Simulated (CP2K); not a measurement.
Two runs for the C K edge of chloroketene. Run A: CP2K XAS_TDP, all-electron GAPW, PBEh(45%), aug-pc-2, TDA, no relativity. Run B differs in one setting.

First lines with a strength over 0.0015. A:

```csv
atom,energy (eV),states,"strength, one atom"
C2 (bonded to C and O),281.61,1,0.0744
,284.95,1,0.0747
,288.71,1,0.0041
,290.46,1,0.0016
,291.73,1,0.0040
"C3 (bonded to C, Cl and H)",281.95,1,0.0145
,284.01,1,0.0419
,284.76,1,0.0126
,285.82,1,0.0225
,286.46,1,0.0189
```

B:

```csv
atom,energy (eV),states,"strength, one atom"
C2 (bonded to C and O),287.61,1,0.0728
,290.95,1,0.0731
,294.72,1,0.0040
,296.46,1,0.0016
,297.73,1,0.0039
"C3 (bonded to C, Cl and H)",286.64,1,0.0143
,288.70,1,0.0412
,289.44,1,0.0124
,290.51,1,0.0221
,291.14,1,0.0186
```

Question: Which was it: the functional, scalar relativity switched on, GW2X switched on, the basis?

GW2X switched on. GW2X shifts an atom's lines together and keeps their spacings. Against PBEh(45%) in aug-pc-2, the leading lines move by +6.00 eV (C2, to 287.61) and +4.69 eV (C3, to 288.70).

Wall times in the study that this comes from, which may hold more runs than are used here (CP2K, core-level spectrum, PBEh(45%), all-electron, C2HClO, 5 atoms, basis aug-pc-2): 2 runs, 49 to 95 s each, on 2 threads of Arm Neoverse V1, shared host.

[Banner, clock and machine lines of the logs are left out without a mark of their own.]

[Logs are printed without paths, hosts, clocks, repeated set-up lines and the standing remarks that a program may print on its own settings, such as how far it seeks lower states.]

[Hosts, paths, dates, database ids (printed as entryN), source tags and the programs' standing remarks are cut or masked in the printed files.]
